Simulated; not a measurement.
**From LDA to G0W0: Al5GaSb6 (zincblende [001] superlattice)**

Aim: the quasiparticle gap of Al5GaSb6 (zincblende [001] superlattice), starting from LDA.

Method: LDA, then G0W0 on it, plane waves, PAW.

## 1. The starting structure

The cell holds 12 atoms: 1 Ga, 6 Sb and 5 Al. Its edges and angles: a = 4.317 Å, b = 4.317 Å, c = 18.248 Å, α = 90.0°, β = 90.0°, γ = 90.0°. It derives from GaSb. Regions: GaSb, 2 atoms (1 Ga and 1 Sb); AlSb, 10 atoms (5 Al and 5 Sb). The structure's axis is c.

The structure was relaxed with LDA. The runs that relaxed it are not among those shown. Spin-orbit coupling is left out unless a step names it.

The logs state that the PAW files were generated under PBE.

## 2. The LDA band structure

Levels along a band path and on the mesh show where this functional puts the band edges.

This step: DFT, LDA, plane waves, PAW; PAW set soft_1.

Input file input.yaml:

```yaml
crystal:
  lattice:
    - [4.3171619066, 0.0, 0.0]
    - [0.0, 4.3171645746, 0.0]
    - [0.0, 0.0, 18.2479396741]
  atoms:
    - { symbol: Ga, position: [0.0, 0.0, 0.0415196282] }
    - { symbol: Sb, position: [0.5, 0.0, 0.1238359615] }
    - { symbol: Al, position: [0.5, 0.5, 0.2072456124] }
    - { symbol: Sb, position: [0.0, 0.5, 0.2907778159] }
    - { symbol: Al, position: [0.0, 0.0, 0.3743337481] }
    - { symbol: Sb, position: [0.5, 0.0, 0.4579154325] }
    - { symbol: Al, position: [0.5, 0.5, 0.5415035332] }
    - { symbol: Sb, position: [0.0, 0.5, 0.6250893006] }
    - { symbol: Al, position: [0.0, 0.0, 0.7086654383] }
    - { symbol: Sb, position: [0.5, 0.0, 0.7922117838] }
    - { symbol: Al, position: [0.5, 0.5, 0.8757453653] }
    - { symbol: Sb, position: [0.0, 0.5, 0.9591979434] }
kpoints:
  mp_grid: { grid: [6, 6, 2] }
  band_path:
    path:
      - [[0.0, 0.0, 0.0], [0.5, 0.0, 0.0], [0.5, 0.5, 0.0], [0.0, 0.5, 0.0], [0.0, 0.0, 0.0], [0.0, 0.0, 0.5], [0.5, 0.0, 0.5], [0.5, 0.5, 0.5], [0.0, 0.5, 0.5], [0.0, 0.0, 0.5]]
      - [[0.5, 0.0, 0.0], [0.5, 0.0, 0.5]]
      - [[0.0, 0.5, 0.0], [0.0, 0.5, 0.5]]
      - [[0.5, 0.5, 0.0], [0.5, 0.5, 0.5]]
    npoints: 10
hamiltonian:
  xc: lda
  pseudopotentials: { kind: paw, paw: { folder: soft_1 }, xc_functional: pbe }
scf:
  occupations: { method: fermi_dirac, width: 0.02 }
  n_extra_bands: 8
output:
  eigenvalues: true
  write_density: true
  write_potential: true
  elf: true
  volumetric_format: npy
```

Run with:

```console
$ dft run input.yaml --threads 3 --pin off --max-ram 92160MiB --backend cuda --events-out ev --progress --plain --runs-dir out --devices 1 --max-vram 13GiB
```

Numbers of over 12 decimals in the logs are rounded to 6 here.

What it wrote:

```text
scf.n_extra_bands = 8 over 59 filled bands (N_el = 118.0): the run solves 67 bands
GPUs: using 1 of 1 available (devices: 1).
Engine: dft, x86_64-unknown-linux-gnu
Pseudopotentials: kind: paw
Pseudopotential: Ga, paw, valence charge 13, recommended cutoff 420 eV (normal), soft_1/Ga.paw
Pseudopotential: Sb, paw, valence charge 15, recommended cutoff 420 eV (normal), soft_1/Sb.paw
Pseudopotential: Al, paw, valence charge 3, recommended cutoff 420 eV (normal), soft_1/Al.paw
Functional definition: SPW92
  exchange = slater_x
  correlation = pw_c
device memory: the entry about to start is reckoned to put 6.2 GiB on a device that reports 47.5 GiB free (of which the cap on the GPU budget leaves the run 13.0 GiB)
GPU FFT provider: cuFFT
GPU libraries: cuBLAS 13.8.2, cuFFT 12.4.0, cuSOLVER 12.3.4
Crystal: 12 atoms, lattice volume = 340.103 Å³
Basis set: ecut = 420 eV, 6613 PW (Γ)
Bands: 67, of which v1, the nominal top of the filled ones, is band 59 counted from 1 (58 counted from 0)
Symmetry: 4 space group operations
Space group: Pmm2 (ITA 25), of the structure as read, at distance tolerance 7.0e-5 Å
k-points: 32 of 72
Non-local potential: Ga, projectors of the file, l = 0: 2, l = 1: 2, l = 2: 3, l = 3: 1
Non-local potential: Sb, projectors of the file, l = 0: 2, l = 1: 2, l = 2: 2, l = 3: 1
Non-local potential: Al, projectors of the file, l = 0: 2, l = 1: 2, l = 2: 1
PAW form: soft (Blöchl's): semilocal exchange-correlation on the pseudo side does not see the compensation charge
PAW frozen core: Ga, regenerated for the run's functional, and the local potential with it (the file was generated under x = pbe(κ = 0.804, μ = 0.219515), c = pbe(β = 0.066725))
PAW frozen core: Sb, regenerated for the run's functional, and the local potential with it (the file was generated under x = pbe(κ = 0.804, μ = 0.219515), c = pbe(β = 0.066725))
PAW frozen core: Al, regenerated for the run's functional, and the local potential with it (the file was generated under x = pbe(κ = 0.804, μ = 0.219515), c = pbe(β = 0.066725))
PAW one-centre angular grid: Ga, 590 points (default); XC on 64 Gauss nodes
PAW one-centre angular grid: Sb, 590 points (default); XC on 64 Gauss nodes
PAW one-centre angular grid: Al, 110 points (default); XC on 64 Gauss nodes
Initial density: superposition of atomic densities (chi_scale 0.1, normalization cell, long waves kept (reshape's long-wave potential 0.09 eV rms))
Initial wavefunctions: pseudopotential atomic-orbital guess
GPU buffer pool allocated for 112500 grid points (all kernels)
GPU transforms: local potential and band sums: pruned to the plane-wave sphere, on 30×30×125
Functional: x = slater, c = lda
SCF iter   1: F=—  HF=-44289.245662 eV  |F-HF|=—  |Δ(HF+E_count)|=         —  Δρ=2.97e-2  dr2=2.93e0  ethr=3.10e-3  ⟨swp⟩=7.5  Hψ=8517  notcnv=0
preconditioner: auto → Resta (q_TF=auto, 2.287 Å⁻¹)  ε∞=4.9  [insulator: Δε(μ)=1.004 eV  Ē_g=7.100 eV  σ=0.020 eV  W_gap=1.00  n_scr=76 (ndim 8)  ℏωp=13.9 eV  f_vac=0.000  D(μ)=0.00/eV (n_scr^D=0)  ε∞_Penn≈4.9]
SCF iter   2: F=—  HF=-44288.684479 eV  |F-HF|=—  |Δ(HF+E_count)|=   5.61e-1  Δρ=1.75e-2  dr2=1.10e0  ethr=2.49e-3  ⟨swp⟩=1.7  Hψ=2549  notcnv=0  defer=5
SCF iter   3: F=—  HF=-44288.370793 eV  |F-HF|=—  |Δ(HF+E_count)|=   3.14e-1  Δρ=2.25e-3  dr2=4.21e-2  ethr=9.36e-4  ⟨swp⟩=2.5  Hψ=2986  notcnv=0  defer=84
SCF iter   4: F=—  HF=-44288.363504 eV  |F-HF|=—  |Δ(HF+E_count)|=   7.29e-3  Δρ=1.62e-3  dr2=8.75e-3  ethr=3.57e-5  ⟨swp⟩=3.2  Hψ=3401  notcnv=0  defer=84
SCF iter   5: F=—  HF=-44288.363048 eV  |F-HF|=—  |Δ(HF+E_count)|=   4.56e-4  Δρ=5.15e-4  dr2=1.65e-3  ethr=7.41e-6  ⟨swp⟩=2.0  Hψ=3280  notcnv=0  defer=84
SCF iter   6: F=—  HF=-44288.363161 eV  |F-HF|=—  |Δ(HF+E_count)|=   1.13e-4  Δρ=1.45e-4  dr2=2.31e-4  ethr=1.39e-6  ⟨swp⟩=2.0  Hψ=2988  notcnv=0  defer=84
SCF iter   7: F=—  HF=-44288.363118 eV  |F-HF|=—  |Δ(HF+E_count)|=   4.33e-5  Δρ=6.16e-5  dr2=1.00e-5  ethr=1.96e-7  ⟨swp⟩=2.0  Hψ=2988  notcnv=0  defer=84
SCF iter   8: F=—  HF=-44288.363531 eV  |F-HF|=—  |Δ(HF+E_count)|=   4.14e-4  Δρ=1.39e-5  dr2=6.30e-7  ethr=8.49e-9  ⟨swp⟩=2.0  Hψ=3029  notcnv=0  defer=84
SCF iter   9: F=-44288.363532 eV  HF=-44288.363532 eV  |F-HF|=3.47e-9  |Δ(HF+E_count)|=   9.57e-8  Δρ=2.63e-6  dr2=3.16e-8  ethr=8.47e-11  ⟨swp⟩=10.9  Hψ=7911  notcnv=0
SCF 1 converged in 9 iterations: F = -44288.363532 eV  dr2 = 3.16e-8
  greatest PAW one-centre occupation: 0.996 electrons in one spin orbital (limit 2), on the Sb atom at site 1 (counted from 0), in its partial waves of l = 2
device memory: the entry about to start is reckoned to put 5.1 GiB on a device that reports 47.3 GiB free (of which the cap on the GPU budget leaves the run 13.0 GiB)
NSCF: frozen V_eff on 124 k-points
SCF converged after 9 iterations
Free energy (F): -44288.363532 eV
Harris-Foulkes:  -44288.363532 eV  (|F-HF|=3.47e-9)
Internal energy: -44288.363532 eV  (E = F + TS)
E sigma→0 (E₀):  -44288.363532 eV
Fermi energy:    6.994793 eV
--- Per-component energies (eV) ---
  E_band       = -1289.141924
  E_kinetic    = 1216.137408
  E_local      = -14284.148899  (includes V_loc(G=0)·N_el)
  E_nonlocal   = 2337.140942
  E_hartree    = 6402.902084
  E_xc         = -835.935607
  E_vxc        = -745.201903  (∫ρ·V_xc dr)
  E_paw        = -30530.960738  (= ΣΔE_a)
  E_vpaw       = -2618.876751  (= ΣTr[D̂ρ^β])
  E_aug_tail   = 0.000530  (compensation charges beyond the density's cutoff)
  E_ewald      = -8598.859181
  E_core_change = 5.359929  (= ΣΔE_core)
  E_smearing   = -0.000000  (= −TS)
  E_closure    = 0.000000  (closes the sum)
  Σ components = -44288.363532   (vs F -44288.363532, Δ=0.00e0)
--- Band table (eV; the first three rows and the last of 32) ---
  k-point 0: bands = [... 55 lower, 5.6676, 6.5219, 6.5222, 6.5319, 7.4630, 7.6193, 7.8002, 7.8226, ... 4 higher]
  k-point 1: bands = [... 55 lower, 6.1663, 6.1663, 6.2803, 6.2808, 7.4849, 7.6504, 7.8957, 8.1054, ... 4 higher]
  k-point 2: bands = [... 55 lower, 5.7748, 5.7795, 5.9472, 6.4323, 7.8389, 8.1374, 8.3112, 8.5222, ... 4 higher]
  k-point 31: bands = [... 55 lower, 4.0505, 4.0506, 4.0653, 4.0655, 8.0376, 8.0379, 8.0953, 8.1777, ... 4 higher]
```

Run time: 18 s. Hardware: 1 × NVIDIA H100 80GB HBM3 (shared by 6 runs) with 3 threads of AMD EPYC 7R13 (Zen 3), shared host; peak memory 1.2 GiB.

In the SCF lines HF is the Harris–Foulkes energy and dr2 the Hartree energy of the density residual, in eV; the loop may stop once dr2 is under the threshold and the program's other checks hold. Hψ counts applications of the Hamiltonian.

Numbers from this step:

```yaml
filled_bands: 59
gap: 0.9311 eV
valence_top_at: Γ
conduction_bottom_at: Γ
least_direct_gap: 0.9311 eV
```

Over mesh and path the gap is 0.931 eV, direct, at k = Γ.

The electronic bands at the labelled points (eV, zero at the top of the highest nominally filled band):

| point | band 56 | band 57 | band 58 | band 59 | band 60 | band 61 | band 62 | band 63 |
| --- | --- | --- | --- | --- | --- | --- | --- | --- |
| Γ | -0.86 | -0.01 | -0.01 | 0.00 | 0.93 | 1.09 | 1.27 | 1.29 |
| halfway | -0.78 | -0.70 | -0.66 | -0.23 | 1.36 | 1.59 | 1.77 | 1.94 |
| X | -1.02 | -1.01 | -0.99 | -0.99 | 1.31 | 1.74 | 1.74 | 1.81 |
| halfway | -1.70 | -1.70 | -1.68 | -1.67 | 1.84 | 2.04 | 2.06 | 2.10 |
| S | -2.30 | -2.30 | -2.30 | -2.29 | 1.11 | 1.11 | 1.16 | 1.39 |
| halfway | -1.70 | -1.70 | -1.68 | -1.67 | 1.84 | 2.04 | 2.06 | 2.10 |
| Y | -1.02 | -1.01 | -0.99 | -0.98 | 1.31 | 1.74 | 1.74 | 1.81 |
| halfway | -0.78 | -0.70 | -0.66 | -0.23 | 1.36 | 1.59 | 1.77 | 1.94 |
| Γ | -0.86 | -0.01 | -0.01 | 0.00 | 0.93 | 1.09 | 1.27 | 1.29 |
| halfway | -0.60 | -0.30 | -0.09 | -0.09 | 0.96 | 1.13 | 1.24 | 1.42 |
| Z | -0.37 | -0.37 | -0.25 | -0.25 | 0.95 | 1.12 | 1.36 | 1.57 |
| halfway | -0.77 | -0.73 | -0.45 | -0.37 | 1.46 | 1.66 | 1.78 | 1.91 |
| U | -0.98 | -0.98 | -0.97 | -0.94 | 0.94 | 1.28 | 2.13 | 2.33 |
| halfway | -1.88 | -1.88 | -1.68 | -1.67 | 1.65 | 1.84 | 1.85 | 1.87 |
| R | -2.48 | -2.48 | -2.47 | -2.47 | 1.51 | 1.51 | 1.56 | 1.65 |
| halfway | -1.88 | -1.88 | -1.68 | -1.67 | 1.65 | 1.84 | 1.85 | 1.87 |
| T | -0.98 | -0.98 | -0.97 | -0.94 | 0.94 | 1.28 | 2.13 | 2.33 |
| halfway | -0.77 | -0.73 | -0.45 | -0.37 | 1.46 | 1.66 | 1.78 | 1.91 |
| Z | -0.37 | -0.37 | -0.25 | -0.25 | 0.95 | 1.12 | 1.36 | 1.57 |
| jump to X | -1.02 | -1.01 | -0.99 | -0.99 | 1.31 | 1.74 | 1.74 | 1.81 |
| halfway | -1.03 | -1.02 | -0.98 | -0.98 | 1.09 | 1.43 | 1.96 | 2.12 |
| U | -0.98 | -0.98 | -0.97 | -0.94 | 0.94 | 1.28 | 2.13 | 2.33 |
| jump to Y | -1.02 | -1.01 | -0.99 | -0.98 | 1.31 | 1.74 | 1.74 | 1.81 |
| halfway | -1.03 | -1.02 | -0.98 | -0.98 | 1.09 | 1.43 | 1.96 | 2.12 |
| T | -0.98 | -0.98 | -0.97 | -0.94 | 0.94 | 1.28 | 2.13 | 2.33 |
| jump to S | -2.30 | -2.30 | -2.30 | -2.29 | 1.11 | 1.11 | 1.16 | 1.39 |

Electrostatic potential energy in the ca plane at fractional y = 0.000, with atoms of Ga and Sb and Al within 0.2 Å of it. With pseudopotentials it is smooth inside the atoms' cores, unlike the true potential.

Values in eV, 6 rows by 16 columns, each cell a mean:
```
  4   3   9  11   9  -3  -4   8  10  10   1  -4   3  10  11   7
  4  -4  -5  10  10   6   0  -9   7  10   8   2  -8   2  10  10
  9 -22 -26   8  10  10  -8 -32  -1  10  10   4 -30 -15  10  11
  9 -18 -23   8  10   9  -5 -30   1  10  10   5 -28 -12  10  10
  2   0   2  10  10   3  -1  -1   9  10   7  -2  -1   6  10   9
  7   4  10  11   9  -2  -2   8  11  10   0   0   3  10  11   7
```
Columns run along c (18.2 Å; values clipped at the 3rd and 97th percentile), rows up along a (4.3 Å). Atoms in or near the plane, at fractional coordinates: Ga at (0.04, 0.00), Sb at (0.12, 0.50), Al at (0.37, 0.00), Sb at (0.46, 0.50), Al at (0.71, 0.00), Sb at (0.79, 0.50).

Valence density in the ca plane at fractional y = 0.000, with atoms of Ga and Sb and Al within 0.2 Å of it. It is the smooth field of the valence electrons, not physical close to the nuclei.

Values in e/Å³, 6 rows by 16 columns, each cell a mean:
```
 6  1  0  0  0  0  0  0  0  0  0  0  0  0  0  0
 0  1  1  0  0  0  0  1  0  0  0  0  1  0  0  0
 0  4  5  0  0  0  1  8  0  0  0  0  7  2  0  0
 0  3  3  0  0  0  1  5  0  0  0  0  4  1  0  0
 0  0  0  0  0  0  0  0  0  0  0  0  0  0  0  0
12  2  0  0  0  0  0  0  0  0  0  0  0  0  0  0
```
Columns run along c (18.2 Å), rows up along a (4.3 Å). Atoms in or near the plane, at fractional coordinates: Ga at (0.04, 0.00), Sb at (0.12, 0.50), Al at (0.37, 0.00), Sb at (0.46, 0.50), Al at (0.71, 0.00), Sb at (0.79, 0.50).

(Continued in part 2 of 2.)

[Paths, hosts, dates, memory and timing lines, banners, echoed tables and standing remarks are left out of the program output.]

[Logs are printed without paths, hosts, clocks, repeated set-up lines and the standing remarks that a program may print on its own settings, such as how far it seeks lower states.]

[Runs of the session that timed out or met a known fault of the program may be left out.]

[Cells called generated may have been cut or substituted from an entry of the Crystallography Open Database or the Materials Project.]

[Hosts, paths, dates, database ids (printed as entryN), source tags and the programs' standing remarks are cut or masked in the printed files.]

[Where an RPA ε∞ is given, it is that of the G0W0 mesh and is not shown converged in it. Names of k-points follow the symmetry that the program found, which can be lower than the space group named. Band edges on a path are those of the sampled points; other points can move an edge, and change direct to indirect where valleys lie close.]

[Hybrid gaps are those of their k-mesh and are not shown converged in it.]
